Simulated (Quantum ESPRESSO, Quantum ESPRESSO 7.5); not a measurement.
## 2H-MoSSe, 1 layer against a metal electrode: a series in the charge of the slab

What law, if any, do the results for 2H-MoSSe, 1 layer against a metal electrode follow against the charge of the slab?

Method: plane-wave DFT, PBE, GBRV ultrasoft pseudopotentials (geometry by pw.x at PBE-D3(BJ), GBRV ultrasoft), in Quantum ESPRESSO 7.5.

## 1. Starting point

The cell holds 3 atoms: 1 Se, 1 Mo and 1 S. Cell: a = 3.250 Å, b = 3.250 Å, c = 19.393 Å, α = 90.0°, β = 90.0°, γ = 120.0°. It derives from MoSSe. Vacuum lies along c.

Set-up: The slab is relaxed neutral under PBE-D3(BJ), then held. ESM with bc3: vacuum below and a metal electrode about 6 Å above the top atoms. Fermi-Dirac smearing of 0.004 Ry and a dense mesh. Charges are set per cell from the starting area.

Members 2, 3, 4.5, 6, 7 and 8 took the same steps and show in the table alone.

This sheet is a model structure: its symmetry is held, and its stability is not tested here.

## 2. Relaxing cell and ions of the reference

What the set-up leaves free in this member is relaxed.

ref.relax.in

```
&control
  prefix = 'ref.relax'
  outdir = './out'
  pseudo_dir = './pseudo'
  nstep = 80
  forc_conv_thr = 0.0004
  calculation = 'vc-relax'
  etot_conv_thr = 1e-06
/
&system
  ibrav = 0
  nat = 3
  ntyp = 3
  ecutwfc = 50
  ecutrho = 250
  vdw_corr = 'grimme-d3'
  dftd3_version = 4
  occupations = 'smearing'
  smearing = 'fd'
  degauss = 0.004
/
&electrons
  conv_thr = 1e-09
  mixing_beta = 0.4
  electron_maxstep = 120
  mixing_mode = 'plain'
/
&ions
/
&cell
  cell_dofree = '2Dxy'
  press_conv_thr = 0.3
/
ATOMIC_SPECIES
  Se  78.9710  se_pbe_v1.uspp.F.UPF
  Mo  95.9500  mo_pbe_v1.uspp.F.UPF
  S   32.0600  s_pbe_v1.4.uspp.F.UPF
CELL_PARAMETERS angstrom
  3.25000000000000 0.00000000000000 0.00000000000000
  -1.62500000000000 2.81458256229943 0.00000000000000
  0.00000000000000 0.00000000000000 19.39307137824131
ATOMIC_POSITIONS crystal
  Se  0.333333333300 0.666666666700 0.412518463113
  Mo  0.000000000000 0.000000000000 0.505769574858
  S   0.333333333300 0.666666666700 0.587481536887
K_POINTS automatic
  12 12 1 0 0 0
```

On the command line:

```bash
$ OMP_NUM_THREADS=1 mpirun -n 4 pw.x -nk 4 -in ref.relax.in > ref.relax.out
```

Log:

```text
Program PWSCF v.7.5 starts
[citation notice left out]

     Parallel version (MPI & OpenMP), running on       4 processor cores
     Number of MPI processes:                 4
     Threads/MPI process:                     1

     MPI processes distributed on     1 nodes
[...]
Current dimensions of program PWSCF are:
     Max number of different atomic species (ntypx) = 10
     Max number of k-points (npk) =  40000
     Max angular momentum in pseudopotentials (lmaxx) =  4
     Message from routine setup:
     using ibrav=0 with symmetry is DISCOURAGED, use correct ibrav instead

     K-points division:     npool     =       4
     Subspace diagonalization in iterative solution of the eigenvalue problem:
     a serial algorithm will be used

     G-vector sticks info
     --------------------
     sticks:   dense  smooth     PW     G-vecs:    dense   smooth      PW
     Sum         649     511    163                79937    57123    9385

     Using Slab Decomposition

     bravais-lattice index     =            0
     lattice parameter (alat)  =       6.1416  a.u.
     unit-cell volume          =    1197.1279 (a.u.)^3
     number of atoms/cell      =            3
     number of atomic types    =            3
     number of electrons       =        26.00
     number of Kohn-Sham states=           17
     kinetic-energy cutoff     =      50.0000  Ry
     charge density cutoff     =     250.0000  Ry
     scf convergence threshold =      1.0E-09
     mixing beta               =       0.4000
     number of iterations used =            8  plain     mixing
     energy convergence thresh.=      1.0E-06
     force convergence thresh. =      4.0E-04
     press convergence thresh. =      3.0E-01
     Exchange-correlation=  SLA  PW   PBX  PBC
                           (   1   4   3   4   0   0   0)
     nstep                     =           80

     celldm(1)=   6.141610  celldm(2)=   0.000000  celldm(3)=   0.000000
     celldm(4)=   0.000000  celldm(5)=   0.000000  celldm(6)=   0.000000

     crystal axes: (cart. coord. in units of alat)
               a(1) = (   1.000000   0.000000   0.000000 )
               a(2) = (  -0.500000   0.866025   0.000000 )
               a(3) = (   0.000000   0.000000   5.967099 )

     reciprocal axes: (cart. coord. in units 2 pi/alat)
               b(1) = (  1.000000  0.577350 -0.000000 )
               b(2) = (  0.000000  1.154701  0.000000 )
               b(3) = (  0.000000 -0.000000  0.167586 )

     PseudoPot. # 1 for Se read from file:
     ./pseudo/se_pbe_v1.uspp.F.UPF
     Pseudo is Ultrasoft + core correction, Zval =  6.0
     Generated by new atomic code, or converted to UPF format
     Using radial grid of  877 points,  6 beta functions with:
                l(1) =   0
                l(2) =   0
                l(3) =   1
                l(4) =   1
                l(5) =   2
                l(6) =   2
     Q(r) pseudized with  8 coefficients,  rinner =    1.300   1.300   1.300
                                                       1.300   1.300

     PseudoPot. # 2 for Mo read from file:
     ./pseudo/mo_pbe_v1.uspp.F.UPF
     Pseudo is Ultrasoft + core correction, Zval = 14.0
     Generated by new atomic code, or converted to UPF format
     Using radial grid of  889 points,  6 beta functions with:
                l(1) =   0
                l(2) =   0
                l(3) =   1
                l(4) =   1
                l(5) =   2
                l(6) =   2
     Q(r) pseudized with  6 coefficients,  rinner =    1.000   1.000   1.000
                                                       1.000   1.000

     PseudoPot. # 3 for S  read from file:
     ./pseudo/s_pbe_v1.4.uspp.F.UPF
     Pseudo is Ultrasoft + core correction, Zval =  6.0
     Generated by new atomic code, or converted to UPF format
     Using radial grid of  907 points,  6 beta functions with:
                l(1) =   0
                l(2) =   0
                l(3) =   1
                l(4) =   1
                l(5) =   2
                l(6) =   2
     Q(r) pseudized with  8 coefficients,  rinner =    1.300   1.300   1.300
                                                       1.300   1.300

     atomic species   valence    mass     pseudopotential
     Se                6.00    78.97100     Se( 1.00)
     Mo               14.00    95.95000     Mo( 1.00)
     S                 6.00    32.06000     S ( 1.00)

      6 Sym. Ops. (no inversion) found

   Cartesian axes

     site n.     atom                  positions (alat units)
         1        Se     tau(   1) = (  -0.0000000   0.5773503   2.4615385  )
         2        Mo     tau(   2) = (   0.0000000   0.0000000   3.0179771  )
         3        S      tau(   3) = (  -0.0000000   0.5773503   3.5055604  )

     --------------------------------------------
     DFT-D3 Dispersion Correction (3-body terms):
     --------------------------------------------
       Reference C6 values for interpolation:

         atom   Coordination number   C6
         S          0.000           268.01
         S          0.995           261.99
         S          1.990           251.62
         Se         0.000           427.35
         Se         0.990           427.57
         Se         1.981           421.05
         Mo         0.000          1691.79
         Mo         1.942          1004.01
         Mo        11.056           674.22

       Values used:

         atom   Coordination number  R0_AB[au]  C6      C8
         Se         4.065            3.332    421.05  29958.36
         Mo         9.346            3.547    674.22  77634.20
         S          3.468            3.128    251.62  12327.25

         Molecular C6 ( Ry / a.u.^6 ) =      3883.02

     number of k points=    19  Fermi-Dirac smearing, width (Ry)=  0.0040
                       cart. coord. in units 2pi/alat
        k(    1) = (   0.0000000   0.0000000   0.0000000), wk =   0.0138889
        k(    2) = (   0.0000000   0.0962250   0.0000000), wk =   0.0833333
        k(    3) = (   0.0000000   0.1924501   0.0000000), wk =   0.0833333
        k(    4) = (   0.0000000   0.2886751   0.0000000), wk =   0.0833333
        k(    5) = (   0.0000000   0.3849002   0.0000000), wk =   0.0833333
        k(    6) = (   0.0000000   0.4811252   0.0000000), wk =   0.0833333
        k(    7) = (   0.0000000  -0.5773503   0.0000000), wk =   0.0416667
        k(    8) = (   0.0833333   0.1443376   0.0000000), wk =   0.0833333
        k(    9) = (   0.0833333   0.2405626   0.0000000), wk =   0.1666667
        k(   10) = (   0.0833333   0.3367877   0.0000000), wk =   0.1666667
[...]
ethr =  1.00E-06,  avg # of iterations =  8.6

     negative rho (up, down):  2.390E-03 0.000E+00

     total cpu time spent up to now is       37.1 secs

     total energy              =    -207.28311420 Ry
     estimated scf accuracy    <       0.00080388 Ry

[...]
iteration #  9     ecut=    50.00 Ry     beta= 0.40
[...]
negative rho (up, down):  2.376E-03 0.000E+00

[...]
End of self-consistent calculation

[...]
the Fermi energy is     0.3807 ev

!    total energy              =    -207.28343124 Ry
     estimated scf accuracy    <          3.0E-10 Ry
     smearing contrib. (-TS)   =      -0.00000000 Ry
     internal energy E=F+TS    =    -207.28343124 Ry

     The total energy is F=E-TS. E is the sum of the following terms:
     one-electron contribution =   -1019.53402589 Ry
     hartree contribution      =     510.79212688 Ry
     xc contribution           =     -57.53870766 Ry
     ewald contribution        =     359.06899062 Ry
     DFT-D3 Dispersion         =      -0.07181519 Ry

     convergence has been achieved in   9 iterations

     negative rho (up, down):  2.376E-03 0.000E+00

     Forces acting on atoms (cartesian axes, Ry/au):

     atom    1 type  1   force =     0.00000000    0.00000000    0.01282936
     atom    2 type  2   force =     0.00000000    0.00000000    0.00070214
     atom    3 type  3   force =     0.00000000    0.00000000   -0.01353150

     Total force =     0.018660     Total SCF correction =     0.000048

     Computing stress (Cartesian axis) and pressure

     negative rho (up, down):  2.376E-03 0.000E+00
          total   stress  (Ry/bohr**3)                   (kbar)     P=       -7.05
  -0.00003692   0.00000000   0.00000000           -5.43        0.00        0.00
  -0.00000000  -0.00003692   0.00000000           -0.00       -5.43        0.00
  -0.00000000   0.00000000  -0.00006984           -0.00        0.00      -10.27

     Energy error            =      3.6E-03 Ry
     Gradient error          =      1.4E-02 Ry/Bohr
     Cell gradient error     =      5.4E+00 kbar

     number of scf cycles    =   3
     number of bfgs steps    =   2

     enthalpy           old  =    -207.2797924661 Ry
     enthalpy           new  =    -207.2834312385 Ry

     CASE: enthalpy          _new < enthalpy          _old

     new trust radius        =       0.0364845726 bohr
     new conv_thr            =       0.0000000003 Ry

     new unit-cell volume =   1173.09817 a.u.^3 (   173.83521 Ang^3 )
     density =      1.97716 g/cm^3

CELL_PARAMETERS (angstrom)
   3.217216333   0.000000000   0.000000000
  -1.608608167   2.786191074   0.000000000
   0.000000000   0.000000000  19.393071378

ATOMIC_POSITIONS (crystal)
Se               0.3333333333        0.6666666667        0.4169655255
Mo               0.0000000000        0.0000000000        0.5049013956
S                0.3333333333        0.6666666667        0.5839026538

[...]
NEW-OLD atomic charge density approx. for the potential
     New effective cutoffs (rho, wfc):  254.98   51.01

     negative rho (up, down):  2.340E-03 0.000E+00

     total cpu time spent up to now is       49.2 secs

     per-process dynamical memory:    80.7 Mb

[...]
!    total energy              =    -207.28396400 Ry
[...]
Total force =     0.002620     Total SCF correction =     0.000034
[...]
number of bfgs steps    =   3
[...]
new trust radius        =       0.0035864965 bohr
[...]
!    total energy              =    -207.28396978 Ry
[...]
Total force =     0.000272     Total SCF correction =     0.000034
[...]
number of bfgs steps    =   4
[...]
new trust radius        =       0.0002415984 bohr
[...]
!    total energy              =    -207.28396989 Ry
[...]
Total force =     0.000079     Total SCF correction =     0.000002
[...]
Self-consistent Calculation

     iteration #  1     ecut=    50.00 Ry     beta= 0.40
     Davidson diagonalization with overlap
     ethr =  1.00E-06,  avg # of iterations = 13.3

     negative rho (up, down):  2.563E-03 0.000E+00

     total cpu time spent up to now is       93.0 secs

     total energy              =    -207.20893450 Ry
     estimated scf accuracy    <       0.21516029 Ry

[...]
iteration # 14     ecut=    50.00 Ry     beta= 0.40
[...]
negative rho (up, down):  2.545E-03 0.000E+00

[...]
End of self-consistent calculation

          k = 0.0000 0.0000 0.0000 (  6947 PWs)   bands (ev):

   -61.2335 -35.3921 -35.1738 -35.1738 -14.7121 -13.4058  -5.9611  -2.8437
    -2.8437  -2.4013  -1.5598  -1.5598  -0.4989   2.4704   2.4704   2.8142
     2.8142

          k =-0.0000 0.0972 0.0000 (  6956 PWs)   bands (ev):

   -61.2313 -35.3875 -35.1966 -35.1790 -14.6107 -13.3554  -5.8417  -3.1257
    -2.7642  -2.5908  -1.6972  -1.4957  -0.5252   2.2875   2.4040   2.5523
     2.7556

          k =-0.0000 0.1944 0.0000 (  6964 PWs)   bands (ev):

   -61.2254 -35.3750 -35.2582 -35.1931 -14.3207 -13.2120  -5.5315  -3.6968
    -3.1101  -2.6268  -1.9269  -1.5582  -0.7096   1.7363   2.2037   2.3035
     3.0467

          k =-0.0000 0.2916 0.0000 (  7018 PWs)   bands (ev):

   -61.2173 -35.3580 -35.3414 -35.2124 -13.8861 -13.0009  -5.2613  -4.2189
    -3.8055  -2.7796  -1.8574  -1.7967  -1.1010   1.5164   1.9795   2.4632
     3.4080

          k =-0.0000 0.3888 0.0000 (  7024 PWs)   bands (ev):

   -61.2092 -35.4236 -35.3408 -35.2315 -13.3901 -12.7670  -5.5118  -4.5978
    -4.2507  -3.0814  -2.1436  -1.4509  -1.3460   1.6799   1.7828   2.9055
     3.6632

          k =-0.0000 0.4860 0.0000 (  7052 PWs)   bands (ev):

   -61.2032 -35.4830 -35.3282 -35.2455 -12.9711 -12.5748  -5.9919  -5.0902
    -4.2998  -3.3006  -2.3003  -1.2053  -1.1891   1.7479   1.9865   3.2326
     3.7959

[...]
the Fermi energy is     0.4095 ev

!    total energy              =    -207.28395634 Ry
     estimated scf accuracy    <          2.6E-12 Ry
     smearing contrib. (-TS)   =      -0.00000000 Ry
     internal energy E=F+TS    =    -207.28395634 Ry

     The total energy is F=E-TS. E is the sum of the following terms:
     one-electron contribution =   -1028.32903768 Ry
     hartree contribution      =     515.20464040 Ry
     xc contribution           =     -57.57647835 Ry
     ewald contribution        =     363.48937696 Ry
     DFT-D3 Dispersion         =      -0.07245767 Ry

     convergence has been achieved in  14 iterations

     negative rho (up, down):  2.545E-03 0.000E+00

     Forces acting on atoms (cartesian axes, Ry/au):

     atom    1 type  1   force =     0.00000000   -0.00000000   -0.00004601
     atom    2 type  2   force =    -0.00000000    0.00000000   -0.00000701
     atom    3 type  3   force =    -0.00000000    0.00000000    0.00005303

     Total force =     0.000071     Total SCF correction =     0.000003

     Computing stress (Cartesian axis) and pressure

     negative rho (up, down):  2.545E-03 0.000E+00
          total   stress  (Ry/bohr**3)                   (kbar)     P=       -0.13
  -0.00000097   0.00000000   0.00000000           -0.14        0.00        0.00
  -0.00000000  -0.00000097  -0.00000000           -0.00       -0.14       -0.00
  -0.00000000   0.00000000  -0.00000064           -0.00        0.00       -0.09

[...]
=------------------------------------------------------------------------------=
   JOB DONE.
=------------------------------------------------------------------------------=
[...]
```

The job ended after 1.9 min (4 MPI ranks of Arm Neoverse V2, shared host; peak memory 0.67 GiB; 7.5 min of CPU time).

Step by step:

```csv
step,energy less that of the first step (eV),largest force (eV/Å),volume (Å³)
1,0.0000,1.5487,177.40
2,-0.0795,0.9973,176.14
3,-0.1290,0.3479,174.70
4,-0.1362,0.0504,173.84
5,-0.1363,0.0056,173.89
6,-0.1363,0.0015,173.88
7,-0.1361,0.0014,173.88
```

```csv
cell as run,before,after,change
a (Å),3.250,3.218,-1.0 %
b (Å),3.250,3.218,-1.0 %
```

The atoms that moved most (Å, along periodic axes as changes of fractional coordinates times the final cell, across vacuum about the mean position):

| atom | dx | dy | dz | length |
| --- | --- | --- | --- | --- |
| Se1 | 0.000 | 0.000 | 0.084 | 0.084 |
| S3 | 0.000 | 0.000 | -0.069 | 0.069 |
| Mo2 | 0.000 | 0.000 | -0.016 | 0.016 |

The relaxed structure:

```xyz
3
Lattice="3.2176 0.0000 0.0000 -1.6088 2.7866 0.0000 0.0000 0.0000 19.3931" Properties=species:S:1:pos:R:3
Se    0.0000    1.8577    8.0843
Mo    0.0000    0.0000    9.7927
S     0.0000    1.8577   11.3246
```

 The last row is no step: it is a fresh SCF in the final cell with a new plane-wave basis, +0 meV from the row before.

Read from the output:

```
free energy  : -2820.2419 eV
Fermi energy : 0.4095 eV
```

(Part 1 of 3 ends here.)

[Logs are printed without paths, hosts, clocks, repeated set-up lines and the standing remarks that a program may print on its own settings, such as how far it seeks lower states.]

[Hosts, paths, dates, database ids (printed as entryN), source tags and the programs' standing remarks are cut or masked in the printed files.]

[Maps of the electrostatic potential energy from the unnamed code leave out the sawtooth potential of an applied field or a dipole correction, so their vacuum need not be flat; planar profiles and work functions include it.]
